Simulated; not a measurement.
**C on Rh(111): change of the work function**

Wanted: Δφ(θ) for C/Rh(111), starting from the fcc site.

Method: plane-wave DFT, PBE, built-in PAW.

Report form: the programs' logs are mostly left out.

## (1) Set-up

The cell holds 4 atoms: 4 Rh. Cell: a = 2.687 Å, b = 2.687 Å, c = 24.582 Å, α = 90.0°, β = 90.0°, γ = 60.0°. Vacuum lies along c.

As a file:

```cif
data_structure
_symmetry_space_group_name_H-M 'P 1'
_symmetry_Int_Tables_number 1
_cell_length_a 2.6870
_cell_length_b 2.6870
_cell_length_c 24.5818
_cell_angle_alpha 90.000
_cell_angle_beta 90.000
_cell_angle_gamma 60.000
_cell_volume 153.70
loop_
_atom_site_label
_atom_site_type_symbol
_atom_site_fract_x
_atom_site_fract_y
_atom_site_fract_z
_atom_site_occupancy
Rh1 Rh 0.00000 0.00000 0.36612 1
Rh2 Rh 0.33333 0.33333 0.45537 1
Rh3 Rh 0.66667 0.66667 0.54463 1
Rh4 Rh 0.00000 0.00000 0.63388 1
```

## (2) The clean slab

The bare slab comes first, as the zero from which every change is counted. The two lowest layers are held at bulk places and the upper ones relax. The dipole correction removes the false field that a one-sided slab makes across the periodic vacuum, so each face gets a flat vacuum level of its own.

File input.yaml:

```yaml
crystal:
  lattice:
    - [2.6870057685, 0.0, 0.0]
    - [1.3435028843, 2.3270152556, 0.0]
    - [0.0, 0.0, 24.5817930688]
  atoms:
    - { symbol: Rh, position: [0.0, 0.0, 0.3661246344] }
    - { symbol: Rh, position: [0.3333333333, 0.3333333333, 0.4553748781] }
    - { symbol: Rh, position: [0.6666666667, 0.6666666667, 0.5446251219] }
    - { symbol: Rh, position: [0.0, 0.0, 0.6338753656] }
kpoints:
  mp_grid: { grid: [12, 12, 1] }
hamiltonian:
  xc: pbe
scf:
  occupations: { method: fermi_dirac, width: 0.1 }
  convergence: { dr2_threshold: 1.0e-08 }
efield:
  axis: 3
  dipole_correction: true
  ramp_position: 0.97
  ramp_width: 0.06
relax:
  f_tol: 0.02
  max_steps: 60
  constraints: [{ sites: [0, 1] }]
output:
  write_potential: true
  write_density: true
  volumetric_format: npy
```

The run is started by

```bash
$ dft run input.yaml --threads 4 --pin off --max-ram 16384MiB --backend cpu --events-out ev --progress --plain --runs-dir out
```

It took 8.8 s on 4 threads of Arm Neoverse V1, shared host; peak memory 0.46 GiB; 34 s of CPU time.

The steps of the relaxation:

```
step  energy less that of the first step (eV)  largest force component (eV/Å)
   1                                   0.0000                          0.0350
   2                                  -0.0001                          0.0224
   3                                  -0.0001                          0.0004
```

Forces are held to the 6 operations that the run works with; a distortion that breaks them can't arise in this run.

Final coordinates:

```xyz
4
Lattice="2.6870 0.0000 0.0000 1.3435 2.3270 0.0000 0.0000 0.0000 24.5818" Properties=species:S:1:pos:R:3
Rh    0.0000    0.0000    9.0000
Rh    1.3435    0.7757   11.1939
Rh    2.6870    1.5513   13.3841
Rh    0.0000    0.0000   15.5738
```

This step gave:

```
energy at zero smearing   : -25609.9437 eV
work function, upper face : 5.167 eV
dipole along the normal   : 6.10e-5 e·Å
```

Running mean over 2.194 Å of the planar mean; the ramp of the sawtooth is left out. Electron's electrostatic potential energy less the Fermi level against z:

```
z (Å)  electron's electrostatic potential energy less the Fermi level (eV)
    4                                                                 5.17
    5                                                                 5.16
    6                                                                 5.10
    7                                                                 4.16
    8                                                                -5.57
    9                                                                -12.7
   10                                                                -13.1
   11                                                                -13.2
   12                                                                -13.3
   13                                                                -13.3
   14                                                                -13.2
   15                                                                -13.0
   16                                                                -11.5
   17                                                                0.143
   18                                                                 4.85
   19                                                                 5.14
   20                                                                 5.17
   21                                                                 5.17
```

The relaxation took 3 steps and lowered the energy by 1.3e-4 eV; the largest force on the free atoms ends at 4.0e-4 eV/Å.

The work function of the upper face is 5.17 eV.

## (3) The covered slab, k-mesh 4×4×1, coverage 0.111 ML

System of this step: Rh36C (C/Rh(111)). The cell holds 37 atoms: 36 Rh and 1 C. Cell: a = 8.061 Å, b = 8.061 Å, c = 26.197 Å, α = 90.0°, β = 90.0°, γ = 60.0°. Vacuum lies along c.

The clean slab as it ended is repeated in the plane and the adsorbate is set on one face; the cell's size fixes the coverage, and the k-mesh shrinks with it to keep the sampling density about even. Adsorbate and upper layers relax, since the dipole depends on the height.

File input.yaml:

```yaml
crystal:
  lattice:
    - [8.0610173054, -1.0e-10, 0.0]
    - [4.0305086528, 6.9810457668, 0.0]
    - [0.0, 0.0, 26.1971263666]
  atoms:
    - { symbol: Rh, position: [0.0, 0.0, 0.3435491311] }
    - { symbol: Rh, position: [0.1111111111, 0.1111111111, 0.4272961418] }
    - { symbol: Rh, position: [0.2222222222, 0.2222222222, 0.5108990912] }
    - { symbol: Rh, position: [0.0, 0.0, 0.5944854506] }
    - { symbol: Rh, position: [0.0, 0.3333333333, 0.3435491311] }
    - { symbol: Rh, position: [0.1111111111, 0.4444444444, 0.4272961418] }
    - { symbol: Rh, position: [0.2222222222, 0.5555555556, 0.5108990912] }
    - { symbol: Rh, position: [0.0, 0.3333333333, 0.5944854506] }
    - { symbol: Rh, position: [0.0, 0.6666666667, 0.3435491311] }
    - { symbol: Rh, position: [0.1111111111, 0.7777777778, 0.4272961418] }
    - { symbol: Rh, position: [0.2222222222, 0.8888888889, 0.5108990912] }
    - { symbol: Rh, position: [0.0, 0.6666666667, 0.5944854506] }
    - { symbol: Rh, position: [0.3333333333, 0.0, 0.3435491311] }
    - { symbol: Rh, position: [0.4444444444, 0.1111111111, 0.4272961418] }
    - { symbol: Rh, position: [0.5555555556, 0.2222222222, 0.5108990912] }
    - { symbol: Rh, position: [0.3333333333, 0.0, 0.5944854506] }
    - { symbol: Rh, position: [0.3333333333, 0.3333333333, 0.3435491311] }
    - { symbol: Rh, position: [0.4444444444, 0.4444444444, 0.4272961418] }
    - { symbol: Rh, position: [0.5555555556, 0.5555555556, 0.5108990912] }
    - { symbol: Rh, position: [0.3333333333, 0.3333333333, 0.5944854506] }
    - { symbol: Rh, position: [0.3333333333, 0.6666666667, 0.3435491311] }
    - { symbol: Rh, position: [0.4444444444, 0.7777777778, 0.4272961418] }
    - { symbol: Rh, position: [0.5555555556, 0.8888888889, 0.5108990912] }
    - { symbol: Rh, position: [0.3333333333, 0.6666666667, 0.5944854506] }
    - { symbol: Rh, position: [0.6666666667, 0.0, 0.3435491311] }
    - { symbol: Rh, position: [0.7777777778, 0.1111111111, 0.4272961418] }
    - { symbol: Rh, position: [0.8888888889, 0.2222222222, 0.5108990912] }
    - { symbol: Rh, position: [0.6666666667, 0.0, 0.5944854506] }
    - { symbol: Rh, position: [0.6666666667, 0.3333333333, 0.3435491311] }
    - { symbol: Rh, position: [0.7777777778, 0.4444444444, 0.4272961418] }
    - { symbol: Rh, position: [0.8888888889, 0.5555555556, 0.5108990912] }
    - { symbol: Rh, position: [0.6666666667, 0.3333333333, 0.5944854506] }
    - { symbol: Rh, position: [0.6666666667, 0.6666666667, 0.3435491311] }
    - { symbol: Rh, position: [0.7777777778, 0.7777777778, 0.4272961418] }
    - { symbol: Rh, position: [0.8888888889, 0.8888888889, 0.5108990912] }
    - { symbol: Rh, position: [0.6666666667, 0.6666666667, 0.5944854506] }
    - { symbol: C, position: [0.1111111111, 0.1111111111, 0.6564508689] }
kpoints:
  mp_grid: { grid: [4, 4, 1] }
hamiltonian:
  xc: pbe
scf:
  occupations: { method: fermi_dirac, width: 0.1 }
  convergence: { dr2_threshold: 1.0e-08 }
efield:
  axis: 3
  dipole_correction: true
  ramp_position: 0.97
  ramp_width: 0.06
relax:
  f_tol: 0.02
  max_steps: 60
  constraints:
    - { sites: [0, 1, 4, 5, 8, 9, 12, 13, 16, 17, 20, 21, 24, 25, 28, 29, 32, 33] }
output:
  write_potential: true
  write_density: true
  volumetric_format: npy
```

The job ended after 12 min (4 threads; peak memory 9.1 GiB; 35 min of CPU time).

Relaxation path:

```
step  energy less that of the first step (eV)  largest force component (eV/Å)
   1                                   0.0000                          4.3926
   2                                  -1.1865                          2.9677
   3                                  -1.6206                          0.8769
   4                                  -1.6995                          0.2943
   5                                  -1.7081                          0.0420
   6                                  -1.7085                          0.0093
```

Forces are held to the 6 operations that the run works with; a distortion that breaks them can't arise in this run.

The atoms that moved most (Å):

```
atom      dx      dy      dz  length
 C37   0.000   0.000  -0.515   0.515
 Rh8   0.000   0.067   0.137   0.152
 Rh4  -0.058  -0.033   0.137   0.152
Rh16   0.058  -0.033   0.137   0.152
Rh32  -0.036   0.021  -0.008   0.042
Rh24   0.000  -0.042  -0.008   0.042
Rh20   0.036   0.021  -0.008   0.042
Rh28   0.000   0.008  -0.006   0.011
```

Final coordinates:

```cif
data_structure
_symmetry_space_group_name_H-M 'P 1'
_symmetry_Int_Tables_number 1
_cell_length_a 8.0610
_cell_length_b 8.0610
_cell_length_c 26.1971
_cell_angle_alpha 90.000
_cell_angle_beta 90.000
_cell_angle_gamma 60.000
_cell_volume 1474.23
loop_
_atom_site_label
_atom_site_type_symbol
_atom_site_fract_x
_atom_site_fract_y
_atom_site_fract_z
_atom_site_occupancy
Rh1 Rh 0.00000 0.00000 0.34355 1
Rh2 Rh 0.11111 0.11111 0.42730 1
Rh3 Rh 0.22177 0.22177 0.51093 1
Rh4 Rh 0.99520 0.99520 0.59971 1
Rh5 Rh 0.00000 0.33333 0.34355 1
Rh6 Rh 0.11111 0.44444 0.42730 1
Rh7 Rh 0.22134 0.55600 0.51064 1
Rh8 Rh 0.99520 0.34293 0.59971 1
Rh9 Rh 0.00000 0.66667 0.34355 1
Rh10 Rh 0.11111 0.77778 0.42730 1
Rh11 Rh 0.22177 0.88979 0.51093 1
Rh12 Rh 0.00121 0.66606 0.59425 1
Rh13 Rh 0.33333 0.00000 0.34355 1
Rh14 Rh 0.44444 0.11111 0.42730 1
Rh15 Rh 0.55600 0.22134 0.51064 1
Rh16 Rh 0.34293 0.99520 0.59971 1
Rh17 Rh 0.33333 0.33333 0.34355 1
Rh18 Rh 0.44444 0.44444 0.42730 1
Rh19 Rh 0.55600 0.55600 0.51064 1
Rh20 Rh 0.33633 0.33633 0.59420 1
Rh21 Rh 0.33333 0.66667 0.34355 1
Rh22 Rh 0.44444 0.77778 0.42730 1
Rh23 Rh 0.55500 0.88917 0.51105 1
Rh24 Rh 0.33633 0.66068 0.59420 1
Rh25 Rh 0.66667 0.00000 0.34355 1
Rh26 Rh 0.77778 0.11111 0.42730 1
Rh27 Rh 0.88979 0.22177 0.51093 1
Rh28 Rh 0.66606 0.00121 0.59425 1
Rh29 Rh 0.66667 0.33333 0.34355 1
Rh30 Rh 0.77778 0.44444 0.42730 1
Rh31 Rh 0.88917 0.55500 0.51105 1
Rh32 Rh 0.66068 0.33633 0.59420 1
Rh33 Rh 0.66667 0.66667 0.34355 1
Rh34 Rh 0.77778 0.77778 0.42730 1
Rh35 Rh 0.88917 0.88917 0.51105 1
Rh36 Rh 0.66606 0.66606 0.59425 1
C37 C 0.11111 0.11111 0.63681 1
```

This step gave:

```yaml
energy_at_zero_smearing: -230739.7207 eV
work_function_upper_face: 5.359 eV
work_function_lower_face: 5.159 eV
dipole_along_the_normal: -0.06202 e·Å
step_between_the_vacuum_levels: 0.1994 eV
```

Running mean over 2.194 Å of the planar mean; the ramp of the sawtooth is left out. Table of electron's electrostatic potential energy less the Fermi level by z:

z (Å), electron's electrostatic potential energy less the Fermi level (eV) and a bar from the least value:
```
      3.5        5.2 ##############################
      4.0        5.2 ##############################
      4.5        5.2 ##############################
      5.0        5.2 ##############################
      5.5        5.1 ##############################
      6.0        5.1 ##############################
      6.5        4.9 #############################
      7.0        4.2 ############################
      7.5        1.0 #######################
      8.0       -5.6 ############
      8.5      -11.0 ####
      9.0      -12.7 #
      9.5      -13.0 #
     10.0      -13.1 
     10.5      -13.1 
     11.0      -13.2 
     11.5      -13.3 
     12.0      -13.3 
     12.5      -13.3 
     13.0      -13.3 
     13.5      -13.2 
     14.0      -12.9 #
     14.5      -12.6 #
     15.0      -12.7 #
     15.5      -13.0 
     16.0      -12.3 ##
     16.5       -7.7 #########
     17.0       -0.9 ####################
     17.5        3.3 ###########################
     18.0        4.8 #############################
     18.5        5.2 ##############################
     19.0        5.3 ##############################
     19.5        5.4 ##############################
     20.0        5.4 ##############################
     20.5        5.4 ##############################
     21.0        5.4 ##############################
     21.5        5.4 ##############################
     22.0        5.4 ##############################
     22.5        5.4 ##############################
     23.0        5.4 ##############################
```

The relaxation took 6 steps and lowered the energy by 1.7 eV; the largest force on the free atoms ends at 0.0093 eV/Å.

The covered face has 5.36 eV, +0.19 eV against the clean one; the bare back face has moved by -0.01 eV, a measure of how thin the slab is.

[end of part 1 of 2]

[Logs are printed without paths, hosts, clocks, repeated set-up lines and the standing remarks that a program may print on its own settings, such as how far it seeks lower states.]

[Hosts, paths, dates, database ids (printed as entryN), source tags and the programs' standing remarks are cut or masked in the printed files.]

[Maps of the electrostatic potential energy from the program leave out the sawtooth potential of an applied field or a dipole correction, so their vacuum need not be flat; planar profiles and work functions include it.]
